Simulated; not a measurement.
# KMgF3 (model cell, started as cubic perovskite with Mg in the octahedra): heat capacity C_V against temperature, fitted and tested on a withheld row

System: KMgF3 (model cell, started as cubic perovskite with Mg in the octahedra), 1 K, 1 Mg and 3 F in the cell, space group Pm-3m. Cell as run: a = 3.992, b = 3.992, c = 3.992 Å, angles 90.0, 90.0, 90.0°, 5 atoms. From the study “KMgF3 (model cell, started as cubic perovskite with Mg in the octahedra): phonons and vibrational spectra”.

Method: DFT PBEsol, scalar-relativistic, plane waves, PAW; PAW set soft_1. Settings shared by all rows: cutoff 420 eV, 8×8×8 k-mesh, 4×4×4 q-mesh, fixed occupations, PAW set soft 1. Without the field, the optical modes at Γ span 142 to 461 cm⁻¹. With the macroscopic field of the longitudinal modes the top of the zone-centre spectrum lies at 552 cm⁻¹, against 461 cm⁻¹ without it. The starting cell was built on a prototype and not taken from a measurement, so the phase need not exist. These are harmonic frequencies at zero temperature: anharmonic shifts, linewidths and thermal expansion are left out.

Harmonic thermodynamic functions per atom, from the density of states. Interpolated from a 4×4×4 q mesh.

Results; the value marked ? is withheld:

```tsv
temperature (K)	heat capacity C_V (J/mol-atom/K)
0	0.00
50	4.03
100	11.17
200	18.70
300	21.66
400	22.96
500	23.63
600	24.02
700	24.26
800	24.41
900	24.52
1000	?
```

What heat capacity C_V should the row at temperature = 1000 K hold? Fit a suitable law to the other rows.

**Law.** At high temperature the harmonic heat capacity approaches 3R as C_V = 3R (1 − Θ²/20T² + b/T⁴), a parabola in 1/T², with Θ the second-moment Debye temperature. Only rows above 0.85 × 3R are used. In symbols, C_V = c0 + c1 w + c2 w², w = 10⁴/T², with heat capacity C_V in J/mol-atom/K.

**Fit.** Least squares on 7 rows gives c0 = 24.9403, c1 = -34.4619 and c2 = 44.44.

```tsv
temperature (K)	w	computed	fit	computed − fit
300	0.11111	21.66	21.660	0.000
400	0.0625	22.96	22.960	0.000
500	0.04	23.63	23.633	-0.003
600	0.027778	24.02	24.017	0.003
700	0.020408	24.26	24.256	0.004
800	0.015625	24.41	24.413	-0.003
900	0.012346	24.52	24.522	-0.002
```

The intercept, 24.94, stands against 3R = 24.94 J/(mol K). From the linear term, Θ = √(−20 × 10⁴ c1 / c0) = 526 K.

**Prediction.** At temperature = 1000 K, w = 0.01, so the law predicts 24.600 J/mol-atom/K. The computed value is 24.60 J/mol-atom/K, within one unit of its last digit of the prediction. The row lies beyond the fitted rows, so this is an extrapolation. The miss is of the size of the rounding of the printed values.

Measured cost: 8.5 min on 4 threads of Arm Neoverse V2, shared host (DFPT phonons, PBEsol, KMgF3, 5 atoms, k-mesh 8×8×8, cutoff 420 eV, q-mesh 4×4×4).

[Logs are printed without paths, hosts, clocks, repeated set-up lines and the standing remarks that a program may print on its own settings, such as how far it seeks lower states.]

[Hosts, paths, dates, database ids (printed as entryN), source tags and the programs' standing remarks are cut or masked in the printed files.]
